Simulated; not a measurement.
# Calculated records

### NiTe2 monolayer (2H): phonons and vibrational spectra

The cell holds 3 atoms: 1 Ni and 2 Te. Cell: a = 3.612 Å, b = 3.612 Å, c = 31.000 Å, α = 90.0°, β = 90.0°, γ = 120.0°. Vacuum lies along c.

```xyz
3
Lattice="3.6116 0.0000 0.0000 -1.8058 3.1277 0.0000 0.0000 0.0000 31.0000" Properties=species:S:1:pos:R:3
Ni    0.0000    2.0852   10.0000
Te    1.8058    1.0426   11.4765
Te    1.8058    1.0426    8.5235
```

```
method                                                  : DFT PBEsol, scalar-relativistic, plane waves, PAW
program                                                 : unnamed code
settings of one run                                     : cutoff 420 eV, 15×15×1 k-mesh, 3×3×1 q-mesh, Methfessel-Paxton occupations, smearing width 0.15 eV
cost                                                    : 5 runs, 8.9 min in all on 8 threads of Arm Neoverse V1, shared host (the runs of this entry)
notes                                                   : This run has no spin polarisation, although Ni can carry a moment. Values taken over the cell’s volume include its vacuum. The program’s warnings: symmetry narrowed by fft grid and vibrations at or below zero. With no gap, or one that is small against the smearing, the frequencies hang on the k mesh and the smearing, most of all near Kohn anomalies. The phonon runs are without spin polarisation, although Ni often carries a moment. In a sheet or slab the interpolated bending branch near Γ is rough, since the rotational sum rule isn’t imposed. Spin-orbit coupling is left out, which can matter for the heavy elements here. The starting cell was built on a prototype and not taken from a measurement. These are harmonic frequencies at zero temperature: anharmonic shifts, linewidths and thermal expansion are left out.
space group after relaxation (within 0.01 Å)            : P-6m2
area per atom                                           : 3.77 Å²
electronic character                                    : no gap on this mesh
highest optical mode at the zone centre (no LO-TO term) : 205 cm⁻¹
lowest optical zone-centre mode                         : 93.1 cm⁻¹
lowest mode on the q mesh (acoustic modes at Γ apart)   : 41.0 cm⁻¹
highest frequency on the path or at a solved wavevector : 216 cm⁻¹
imaginary modes on the 3×3×1 q mesh                     : none
```

No mode is imaginary at the 3 irreducible wavevectors solved, but between them the interpolated path dips to 9.7i cm⁻¹, so stability is not settled. The optical modes at Γ span 93 to 205 cm⁻¹.

[Logs are printed without paths, hosts, clocks, repeated set-up lines and the standing remarks that a program may print on its own settings, such as how far it seeks lower states.]

[Hosts, paths, dates, database ids (printed as entryN), source tags and the programs' standing remarks are cut or masked in the printed files.]
